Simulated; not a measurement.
# Functionals, potentials and the resistivity of LuBi (Fm-3m)

Wanted: the spread of λ and resistivity of LuBi (Fm-3m) over levels of theory.

Method: DFT PBEsol, scalar-relativistic, plane waves, PAW, in the first sound run; inputs show where later runs differ.

**1. Starting point**

The structure is cubic, space group Fm-3m (No. 225). Conventional cell: a = 6.204 Å, b = 6.204 Å, c = 6.204 Å, α = 90.00°, β = 90.00°, γ = 90.00°. Nearest to Lu lie 6 Bi at 3.10 Å. Bi has 6 Lu at 3.10 Å nearest. Farther neighbours are not listed.

**2. Relaxing cell and atoms**

Lattice constant and positions set the bands and the force constants, so the cell is relaxed first.

input.yaml reads:

```yaml
crystal:
  lattice:
    - [0.0, 3.1019669897, 3.1019669897]
    - [3.1019669897, 0.0, 3.1019669897]
    - [3.1019669897, 3.1019669897, 0.0]
  atoms:
    - { symbol: Lu, position: [0.5, 0.5, 0.5] }
    - { symbol: Bi, position: [0.0, 0.0, 0.0] }
kpoints:
  mp_grid: { grid: [8, 8, 8] }
hamiltonian:
  xc: pbesol
scf:
  occupations: { method: gaussian, width: 0.1 }
output:
  forces: true
  stress: true
  eigenvalues: true
relax:
  adjacent_minimum: "off"
  f_tol: 0.005
  max_steps: 80
  cell: { stress_tol: 0.05 }
```

Command:

```
$ dft run input.yaml --threads 4 --pin off --max-ram 10240MiB --backend cpu --events-out ev --progress --plain --runs-dir out
```

Numbers of over 12 decimals in the logs are rounded to 6 here.

What it wrote:

```text
[the first part of the log is left out]
  E_xc         = -366.775040
  E_vxc        = -402.001862  (∫ρ·V_xc dr)
  E_paw        = -17765.507959  (= ΣΔE_a)
  E_vpaw       = 62.240259  (= ΣTr[D̂ρ^β])
  E_aug_tail   = -0.000426  (compensation charges beyond the density's cutoff)
  E_ewald      = -5533.215370
  E_core_change = 1.281920  (= ΣΔE_core)
  E_smearing   = -0.002831  (= −TS)
  E_closure    = -0.000000  (closes the sum)
  Σ components = -26854.999187   (vs F -26854.999187, Δ=0.00e0)
--- Forces (eV/Å), atoms counted from 1 ---
  atom   1  Lu     0.00000000    -0.00000000    -0.00000000
  atom   2  Bi    -0.00000000     0.00000000    -0.00000000
  max |Σ_I F_I| component: 6.53e-28 eV/Å
--- Stress (GPa, compression-positive) ---
       -0.004470      -0.000000      -0.000000
       -0.000000      -0.004470      -0.000000
       -0.000000      -0.000000      -0.004470
  P = ⅓ Tr σ = -0.0045 GPa (-0.045 kbar)
--- Band table (eV; the first three rows and the last of 29) ---
  k-point 0: bands = ["-43.6540", "-14.3190", "-14.3190", "-14.3190", "-9.0117", "-9.0117", "-8.9467", "-8.9467", "-8.9467", "1.3125", "7.5703", "7.5703", "7.5703", "7.5795", "7.6073", "7.6073", "7.6073", "14.0859", "14.0859", "14.0859", "14.2617", "14.2617", "14.2617", "15.1211"]
  k-point 1: bands = ["-43.6539", "-14.3279", "-14.3224", "-14.3224", "-9.0053", "-9.0053", "-8.9452", "-8.9445", "-8.9445", "1.4695", "7.5689", "7.5748", "7.5748", "7.5813", "7.6051", "7.6051", "7.6074", "12.1560", "13.0802", "13.0802", "14.5010", "14.5526", "14.5526", "16.2491"]
  k-point 2: bands = ["-43.6535", "-14.3493", "-14.3307", "-14.3307", "-8.9899", "-8.9899", "-8.9417", "-8.9392", "-8.9392", "1.8950", "7.5679", "7.5857", "7.5865", "7.5865", "7.6001", "7.6001", "7.6078", "10.1802", "12.0898", "12.0898", "14.6223", "15.0238", "15.0238", "17.9004"]
  k-point 28: bands = ["-43.6527", "-14.3520", "-14.3520", "-14.3518", "-9.0100", "-8.9771", "-8.9372", "-8.9372", "-8.9210", "2.6843", "7.5814", "7.5891", "7.5891", "7.5968", "7.5972", "7.5972", "7.6135", "10.2791", "10.2791", "10.3392", "15.4156", "15.4990", "15.4990", "16.7935"]
--- Relaxed structure (4 steps of the walk, 4 accepted, 1 SCFs on fresh bases) ---
  F+E_penalty+E_count = -26854.99918676 eV   max|allowed force component| = 3.466e-28 eV/Å   (the final SCF, on the basis selected at the relaxed cell)
  cell:  # Å, volume = 57.7113 Å³
    - [0, 3.067211, 3.067211]
    - [3.067211, 0, 3.067211]
    - [3.067211, 3.067211, 0]
  atoms:
    - { symbol: Lu, position: [0.500000, 0.500000, 0.500000] }
    - { symbol: Bi, position: [0, 0, 0] }
```

It took 3.4 s on 4 threads of Arm Neoverse V2, shared host; peak memory 0.4 GiB; 12 s of CPU time.

The steps of the relaxation:

| step | energy less that of the first step (eV) | largest force component (eV/Å) | pressure (GPa) | volume (Å³) |
| --- | --- | --- | --- | --- |
| 1 | 0.0000 | 0.0000 | -1.93 | 59.70 |
| 2 | -0.0075 | 0.0000 | 1.41 | 56.45 |
| 3 | -0.0127 | 0.0000 | -0.07 | 57.78 |
| 4 | -0.0127 | 0.0000 | 0.00 | 57.71 |
| 5 | -0.0123 | 0.0000 | 0.00 | 57.71 |

The log counts 1 steps on a newly chosen plane-wave basis, not all of them marked here; energy and pressure can jump at such steps.

| conventional cell, symmetrised | before | after | change |
| --- | --- | --- | --- |
| a (Å) | 6.204 | 6.134 | -1.1 % |
| b (Å) | 6.204 | 6.134 | -1.1 % |
| c (Å) | 6.204 | 6.134 | -1.1 % |
| volume (Å³/atom) | 29.85 | 28.86 | -3.3 % |

Final coordinates:

```cif
data_structure
_symmetry_space_group_name_H-M 'P 1'
_symmetry_Int_Tables_number 1
_cell_length_a 4.3377
_cell_length_b 4.3377
_cell_length_c 4.3377
_cell_angle_alpha 60.000
_cell_angle_beta 60.000
_cell_angle_gamma 60.000
_cell_volume 57.71
loop_
_atom_site_label
_atom_site_type_symbol
_atom_site_fract_x
_atom_site_fract_y
_atom_site_fract_z
_atom_site_occupancy
Lu1 Lu 0.50000 0.50000 0.50000 1
Bi2 Bi 0.00000 0.00000 0.00000 1
```

Numbers from this step:

| Item | Value |
| --- | --- |
| pressure | -0.004470 GPa |
| volume per atom | 28.86 Å³ |
| metallic on mesh | yes |
| gap on the k-mesh | 0 eV |

The largest force is now zero by symmetry and the largest stress component 0.0045 GPa.

**3. Tight relaxation (LDA, PAW)**

The cell is relaxed at this level, with tight thresholds.

This step: DFT LDA, scalar-relativistic, plane waves, PAW.

input.yaml reads:

```yaml
crystal:
  lattice:
    - [0.0, 3.0672109723, 3.0672109723]
    - [3.0672109723, 0.0, 3.0672109723]
    - [3.0672109723, 3.0672109723, 0.0]
  atoms:
    - { symbol: Lu, position: [0.5, 0.5, 0.5] }
    - { symbol: Bi, position: [0.0, 0.0, 0.0] }
kpoints:
  mp_grid: { grid: [8, 8, 8] }
hamiltonian:
  xc: lda
scf:
  occupations: { method: methfessel_paxton, width: 0.2 }
output:
  forces: true
  stress: true
  eigenvalues: true
relax:
  adjacent_minimum: "off"
  f_tol: 0.001
  max_steps: 60
  cell: { stress_tol: 0.01 }
```

What it wrote:

```text
[the first part of the log is left out]
  E_xc         = -367.685233
  E_vxc        = -403.806217  (∫ρ·V_xc dr)
  E_paw        = -17489.927319  (= ΣΔE_a)
  E_vpaw       = 55.606019  (= ΣTr[D̂ρ^β])
  E_aug_tail   = -0.000518  (compensation charges beyond the density's cutoff)
  E_ewald      = -5599.018389
  E_core_change = 2.313750  (= ΣΔE_core)
  E_smearing   = -0.003204  (= −TS)
  E_closure    = -0.000000  (closes the sum)
  Σ components = -26580.427755   (vs F -26580.427755, Δ=0.00e0)
[...]
--- Stress (GPa, compression-positive) ---
       -0.007422      -0.000000      -0.000000
       -0.000000      -0.007422       0.000000
       -0.000000      -0.000000      -0.007422
  P = ⅓ Tr σ = -0.0074 GPa (-0.074 kbar)
--- Band table (eV; the first three rows and the last of 29) ---
[...]
--- Relaxed structure (4 steps of the walk, 4 accepted, 1 SCFs on fresh bases) ---
[...]
cell:  # Å, volume = 55.7004 Å³
    - [0, 3.031163, 3.031163]
    - [3.031163, 0, 3.031163]
    - [3.031163, 3.031163, 0]
  atoms:
    - { symbol: Lu, position: [0.5, 0.5, 0.5] }
    - { symbol: Bi, position: [0, 0, 0] }
```

Wall time 3.4 s (4 threads); peak memory 0.38 GiB; 12 s of CPU time.

The steps of the relaxation:

| step | energy less that of the first step (eV) | largest force component (eV/Å) | pressure (GPa) | volume (Å³) |
| --- | --- | --- | --- | --- |
| 1 | 0.0000 | 0.0000 | -2.18 | 57.71 |
| 2 | -0.0064 | 0.0000 | 1.87 | 54.22 |
| 3 | -0.0145 | 0.0000 | -0.10 | 55.78 |
| 4 | -0.0145 | 0.0000 | 0.00 | 55.70 |
| 5 | -0.0141 | 0.0000 | -0.01 | 55.70 |

The log counts 1 steps on a newly chosen plane-wave basis, not all of them marked here; energy and pressure can jump at such steps.

| conventional cell, symmetrised | before | after | change |
| --- | --- | --- | --- |
| a (Å) | 6.134 | 6.062 | -1.2 % |
| b (Å) | 6.134 | 6.062 | -1.2 % |
| c (Å) | 6.134 | 6.062 | -1.2 % |
| volume (Å³/atom) | 28.86 | 27.85 | -3.5 % |

The relaxed structure:

```cif
data_structure
_symmetry_space_group_name_H-M 'P 1'
_symmetry_Int_Tables_number 1
_cell_length_a 4.2867
_cell_length_b 4.2867
_cell_length_c 4.2867
_cell_angle_alpha 60.000
_cell_angle_beta 60.000
_cell_angle_gamma 60.000
_cell_volume 55.70
loop_
_atom_site_label
_atom_site_type_symbol
_atom_site_fract_x
_atom_site_fract_y
_atom_site_fract_z
_atom_site_occupancy
Lu1 Lu 0.50000 0.50000 0.50000 1
Bi2 Bi 0.00000 0.00000 0.00000 1
```

This step gave:

| Quantity | Value |
| --- | --- |
| pressure | -0.007422 GPa |
| volume per atom | 27.85 Å³ |

The largest force is now zero by symmetry and the largest stress component 0.0074 GPa, small enough for phonons.

(Part 1 of 6 ends here.)

[Logs are printed without paths, hosts, clocks, repeated set-up lines and the standing remarks that a program may print on its own settings, such as how far it seeks lower states.]

[Hosts, paths, dates, database ids (printed as entryN), source tags and the programs' standing remarks are cut or masked in the printed files.]
